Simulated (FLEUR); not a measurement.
# 1 ML Mn on Pd(111), fcc site, 3 substrate layers: parallel and opposed starts

Aim: find out whether 1 ML Mn on Pd(111), fcc site, 3 substrate layers carries moments, and which collinear order costs least.

Method: PBE; all-electron FLAPW film, Dirac cores, scalar-relativistic bands, in FLEUR MaX-R8.1.

### 1. Starting point

The cell holds 4 atoms: 3 Pd and 1 Mn. Cell: a = 2.753 Å, b = 2.753 Å, c = 20.611 Å, α = 90.0°, β = 90.0°, γ = 120.0°. Pseudomorphic film on a typed substrate lattice, hard-sphere layer spacings, unrelaxed. Vacuum lies along c.

### 2. Start 1: ferro +

The parallel start is the test of whether parallel moments hold.

inpgen writes inp.xml from crystal.txt; cutoffs, mixing, functional, smearing and local orbitals are then set in the file. The k list default-1 (kpts.xml, not shown) is a Γ-centred 12×12×1 mesh; where the ranks do not divide the number of points, some are split in two of half the weight.

inp.xml reads:

```
<?xml version="1.0" encoding="UTF-8" standalone="no"?>
<fleurInput fleurInputVersion="0.39">
   <comment>
      MnPd3
   </comment>
   <calculationSetup>
      <cutoffs Kmax="3.6" Gmax="10.8" GmaxXC="10.8" numbands="0"/>
      <scfLoop itmax="120" minDistance="0.00002" maxIterBroyd="15" imix="Anderson" alpha="0.03" precondParam="0.0" spinf="2.0" sdNocoIR="T"/>
      <coreElectrons ctail="T" frcor="F" kcrel="0" coretail_lmax="0"/>
      <xcFunctional name="pbe" relativisticCorrections="F"/>
      <magnetism jspins="2"/>
      <soc l_soc="F" theta="0.0" phi="0.0" spav="F"/>
      <expertModes spex="0" secvar="F"/>
      <geometryOptimization l_f="F" forcealpha="1.0" forcemix="BFGS" epsdisp="0.00001" epsforce="0.00001"/>
      <ldaU l_linMix="F" mixParam="0.05" spinf="1.0"/>
   </calculationSetup>
   <cell>
      <bzIntegration valenceElectrons="63.0" mode="hist" fermiSmearingEnergy="0.00183747">
         <kPointListSelection listName="default-1"/>
         <xi:include xmlns:xi="http://www.w3.org/2001/XInclude" href="kpts.xml"> </xi:include>
      </bzIntegration>
      <xi:include xmlns:xi="http://www.w3.org/2001/XInclude" href="sym.xml"> </xi:include>
      <filmLattice scale="1.0" dVac="18.05" dTilda="20.55">
         <bravaisMatrixFilm>
            <row-1>    5.2019755482385133    -0.0000004337677346</row-1>
            <row-2>   -2.6009873984606005     4.5050431915226197</row-2>
         </bravaisMatrixFilm>
         <vacuumEnergyParameters vacuum="1" spinUp="-.25" spinDown="-.25"/>
         <vacuumEnergyParameters vacuum="2" spinUp="-.25" spinDown="-.25"/>
      </filmLattice>
   </cell>
   <atomSpecies>
      <species name="Palladium (Pd)" element="Pd" atomicNumber="46">
         <mtSphere radius="2.38" gridPoints="787" logIncrement="0.016"/>
         <atomicCutoffs lmax="8" lnonsphr="6"/>
         <electronConfig flipSpins="F">
            <coreConfig>(1s1/2) (2s1/2) (2p1/2) (2p3/2) (3s1/2) (3p1/2) (3p3/2) (4s1/2) (3d3/2) (3d5/2)</coreConfig>
            <valenceConfig>(4p1/2) (4p3/2) (5s1/2) (4d3/2) (4d5/2)</valenceConfig>
            <stateOccupation state="(5s1/2)" spinUp="0.500000" spinDown="0.500000"/>
            <stateOccupation state="(4d3/2)" spinUp="1.800000" spinDown="1.800000"/>
            <stateOccupation state="(4d5/2)" spinUp="2.700000" spinDown="2.700000"/>
         </electronConfig>
         <energyParameters s="5" p="5" d="4" f="4"/>
         <lo type="SCLO" l="1" n="4" eDeriv="0"/>
      </species>
      <species name="Manganese 3.500" element="Mn" atomicNumber="25">
         <mtSphere radius="2.38" gridPoints="787" logIncrement="0.015"/>
         <atomicCutoffs lmax="8" lnonsphr="6"/>
         <electronConfig flipSpins="F">
            <coreConfig>(1s1/2) (2s1/2) (2p1/2) (2p3/2)</coreConfig>
            <valenceConfig>(3s1/2) (3p1/2) (3p3/2) (4s1/2) (3d3/2) (3d5/2)</valenceConfig>
            <stateOccupation state="(3d3/2)" spinUp="1.25" spinDown="0.75"/>
            <stateOccupation state="(3d5/2)" spinUp="3.0" spinDown="0.0"/>
         </electronConfig>
         <energyParameters s="4" p="4" d="3" f="4"/>
         <lo type="SCLO" l="0" n="3" eDeriv="0"/>
         <lo type="SCLO" l="1" n="3" eDeriv="0"/>
      </species>
   </atomSpecies>
   <atomGroups>
      <atomGroup species="Palladium (Pd)">
         <filmPos label="                   1">.0000000000 .0000000000 -6.2467381531</filmPos>
         <force calculate="T" relaxXYZ="TTT"/>
      </atomGroup>
      <atomGroup species="Palladium (Pd)">
         <filmPos label="                   2">-1.000/3.000 1.000/3.000 -1.9993223353</filmPos>
         <force calculate="T" relaxXYZ="TTT"/>
      </atomGroup>
      <atomGroup species="Palladium (Pd)">
         <filmPos label="                   3">1.000/3.000 -1.000/3.000 2.2480545329</filmPos>
         <force calculate="T" relaxXYZ="TTT"/>
      </atomGroup>
      <atomGroup species="Manganese 3.500">
         <filmPos label="                   4">.0000000000 .0000000000 6.2467381531</filmPos>
         <force calculate="T" relaxXYZ="TTT"/>
      </atomGroup>
   </atomGroups>
   <output dos="F" band="F" slice="F">
      <bandDOS minEnergy="-.5*Htr" maxEnergy="0.5*Htr" sigma="0.015" storeEVData="T"/>
      <plotting iplot="0" polar="F">
         <plot TwoD="T" vec1="  1.0  0.0  0.0" vec2="  0.0  1.0  0.0" vec3="  0.0  0.0  1.0" zero="  0.0  0.0 -0.5" file="plot"/>
      </plotting>
      <moessbauerParams electricFieldGradient="F" isomerShift="F" coreHyperfine="F" valenceHyperfine="F"/>
   </output>
</fleurInput>
```

crystal.txt reads:

```
MnPd3
&input film=T cartesian=F /
2.75276691184  -0.00000022954  0.00000000000
-1.37638325713  2.38396619112  0.00000000000
0.00000000000  0.00000000000  1.00000000000
1.8897261246
1.0 1.0 1.0

4
46 0.00000000000  0.00000000000  -6.24673815310
46 0.66666666667  0.33333333333  -1.99932233531
46 0.33333333333  0.66666666667  2.24805453288
25 0.00000000000  0.00000000000  6.24673815310 : 3.500

&kpt div1=12 div2=12 div3=1 gamma=T /
```

On the command line:

```bash
$ OMP_NUM_THREADS=1 inpgen -f crystal.txt > inpgen.log  # inp.xml is then edited as shown
$ OMP_NUM_THREADS=1 mpirun -n 4 fleur_MPI > fleur.log
```

Log:

```text
Welcome to FLEUR        (www.flapw.de)
      MaX-Release 8.1          (www.max-centre.eu)

 ========== k-point set info ==========
 Selected k-point list: default-1
 k-point list type: mesh
 0 x 0 x 0
 Number of k points: 20

 ------------Calculation Setup---------------------------
 Number of MPI-tasks      :            4
 Number of PE/node        :            4
 Number of OMP-threads    :            1
 k-points in parallel     :            4
 pe's per k-point         :            1
 No of k-point loops      :            5
 Eigenvalue solver        :       lapack
 Number of basis functions:          413
 Approximate size of matrices (H+S) per k-point:         0.005 GB
 --------------------------------------------------------
 Iteration:     1   Distance:      51.62805442 me/bohr^3
 Iteration:     2   Distance:      71.73670841 me/bohr^3
 Iteration:     3   Distance:      21.77011935 me/bohr^3
 Iteration:     4   Distance:      14.17366214 me/bohr^3
 Iteration:     5   Distance:      13.05539756 me/bohr^3
 Iteration:     6   Distance:      10.14375536 me/bohr^3
 Iteration:     7   Distance:       5.77434181 me/bohr^3
 Iteration:     8   Distance:       9.20350691 me/bohr^3
 Iteration:     9   Distance:       7.04266631 me/bohr^3
 Iteration:    10   Distance:       5.30585210 me/bohr^3
[... 43 iterations left out ...]
 Iteration:    54   Distance:       0.00006971 me/bohr^3
 Iteration:    55   Distance:       0.00005459 me/bohr^3
 Iteration:    56   Distance:       0.00003878 me/bohr^3
 Iteration:    57   Distance:       0.00003953 me/bohr^3
 Iteration:    58   Distance:       0.00005411 me/bohr^3
 Iteration:    59   Distance:       0.00004278 me/bohr^3
 Iteration:    60   Distance:       0.00004073 me/bohr^3
 Iteration:    61   Distance:       0.00003691 me/bohr^3
 Iteration:    62   Distance:       0.00003151 me/bohr^3
 Iteration:    63   Distance:       0.00001892 me/bohr^3

 ********************************************************************
 Run finished successfully
 Stop message:
   all done
 ********************************************************************

--- out.xml (last complete iteration) ---
<iteration numberForCurrentRun="   63" overallNumber="   63">
         [... left out ...]
         <bandgap value="0.0144374632" units="eV"/>
         <sumValenceSingleParticleEnergies value="-62.1430229705" units="Htr"/>
         <FermiEnergy value="-0.1519158112" units="Htr"/>
         <valenceDensity>
            <mtCharges spin="1">
               <mtCharge atomType="1" total="7.1845372" s="0.1512536" p="3.0772960" d="3.9414786" f="0.0112924"/>
               <mtCharge atomType="2" total="7.2007410" s="0.1568999" p="3.1098602" d="3.9139199" f="0.0157619"/>
               <mtCharge atomType="3" total="7.3916821" s="0.1628135" p="3.1167876" d="4.0911291" f="0.0164435"/>
               <mtCharge atomType="4" total="8.7358762" s="1.1931975" p="3.1434549" d="4.3852308" f="0.0106630"/>
            </mtCharges>
            <mtCharges spin="2">
               <mtCharge atomType="1" total="7.2955614" s="0.1523830" p="3.0770188" d="4.0515718" f="0.0113394"/>
               <mtCharge atomType="2" total="7.3379662" s="0.1558934" p="3.1075115" d="4.0546713" f="0.0156184"/>
               <mtCharge atomType="3" total="7.2000515" s="0.1746716" p="3.1200574" d="3.8876011" f="0.0141027"/>
               <mtCharge atomType="4" total="4.9420824" s="1.1785707" p="3.1058431" d="0.6483999" f="0.0069913"/>
            </mtCharges>
            <spinDependentCharge spin="1" total="33.4828972" interstitial="2.8436138" mtSpheres="30.5128364" vacuum1="0.0781301" vacuum2="0.0483169"/>
            <spinDependentCharge spin="2" total="29.5171031" interstitial="2.6557491" mtSpheres="26.7756614" vacuum1="0.0366075" vacuum2="0.0490850"/>
            <totalCharge value="63.0000002691"/>
         </valenceDensity>
         [... left out ...]
         <allElectronCharges>
            <spinDependentCharge spin="1" total="83.4828972" interstitial="2.8465909" mtSpheres="80.5098548" vacuum1="0.0781301" vacuum2="0.0483215"/>
            <spinDependentCharge spin="2" total="79.5171030" interstitial="2.6587295" mtSpheres="76.7726764" vacuum1="0.0366075" vacuum2="0.0490897"/>
            <totalCharge value="163.0000002196"/>
         </allElectronCharges>
         <magneticMomentsInMTSpheres units="muBohr">
            <globalMagMoment atomType="1" vec="0.00000   0.00000  -0.11103"/>
            <localMagMoment atomType="1" vec="0.00000   0.00000  -0.11103"/>
            <globalMagMoment atomType="2" vec="0.00000   0.00000  -0.13723"/>
            <localMagMoment atomType="2" vec="0.00000   0.00000  -0.13723"/>
            <globalMagMoment atomType="3" vec="0.00000   0.00000   0.19164"/>
            <localMagMoment atomType="3" vec="0.00000   0.00000   0.19164"/>
            <globalMagMoment atomType="4" vec="0.00000   0.00000   3.79379"/>
            <localMagMoment atomType="4" vec="0.00000   0.00000   3.79379"/>
         </magneticMomentsInMTSpheres>
         <moessbauerParams unitsHFF="kG" unitsIS="e/bohr^3" unitsEFG="Htr/bohr^2">
         </moessbauerParams>
         <totalEnergy value="   -16299.7426135496" units="Htr">
            <sumOfEigenvalues value="    -9792.5362471833">
               <coreElectrons value="-9730.3932242128"/>
               <valenceElectrons value="-62.1430229705"/>
            </sumOfEigenvalues>
            <densityCoulombPotentialIntegral value="-26146.9809182375"/>
            <densityEffectivePotentialIntegral value="-26779.1540975084"/>
            <chargeDenXCDenIntegral value="-484.9363665858"/>
            <FockExchangeEnergyValence value="0.0000000000"/>
            <FockExchangeEnergyCore value="0.0000000000"/>
            <atomTypeDependentContributions atomType="1">
               <electronNucleiInteractionDifferentMTs value="6103.0845789791"/>
               <MadelungTerm value="-11.5273451223"/>
            </atomTypeDependentContributions>
            <atomTypeDependentContributions atomType="2">
               <electronNucleiInteractionDifferentMTs value="6103.6644556535"/>
               <MadelungTerm value="-10.7161515389"/>
            </atomTypeDependentContributions>
            <atomTypeDependentContributions atomType="3">
               <electronNucleiInteractionDifferentMTs value="6104.2559263736"/>
               <MadelungTerm value="-9.8714008529"/>
            </atomTypeDependentContributions>
            <atomTypeDependentContributions atomType="4">
               <electronNucleiInteractionDifferentMTs value="1380.1558301170"/>
               <MadelungTerm value="-4.6579495328"/>
            </atomTypeDependentContributions>
            <tkbTimesEntropy value="0.0016848518"/>
            <freeEnergy value="-16299.7442984014"/>
            <extrapolationTo0K value="-16299.7434559755"/>
         </totalEnergy>
         <densityConvergence units="me/bohr^3">
            <chargeDensity spin="1" distance="0.0000084479"/>
            <chargeDensity spin="2" distance="0.0000125925"/>
            <overallChargeDensity distance="0.0000101003"/>
            <spinDensity distance="0.0000189172"/>
         </densityConvergence>
      </iteration>
```

The job ended after 2.4 min (4 MPI ranks of Arm Neoverse V1, shared host; peak memory 0.37 GiB; 9.8 min of CPU time).

Spin moment in the muffin-tin sphere by atom:

```tsv
atom	spin moment in the muffin-tin sphere (μB)
Pd1	-0.11
Pd2	-0.14
Pd3	0.19
Mn4	3.79
```

Read from the output:

- free energy: -443538.6378 eV
- program's band gap on this mesh (in a metal only a level spacing): 0.01444 eV
- magnetization: 3.966 μB
- final state: ferromagnetic, with opposed induced moments

After 63 cycles the largest moment stands at 3.79 μB.

(Part 1 of 3 ends here.)

[Logs and program files are shortened in this print: banners, set-up blocks, solver, clock and traceback lines can be left out without a mark of their own.]

[Logs are printed without paths, hosts, clocks, repeated set-up lines and the standing remarks that a program may print on its own settings, such as how far it seeks lower states.]

[Hosts, paths, dates, database ids (printed as entryN), source tags and the programs' standing remarks are cut or masked in the printed files.]

[Where a cell is said to come from a database of computed structures, the database is the Materials Project.]
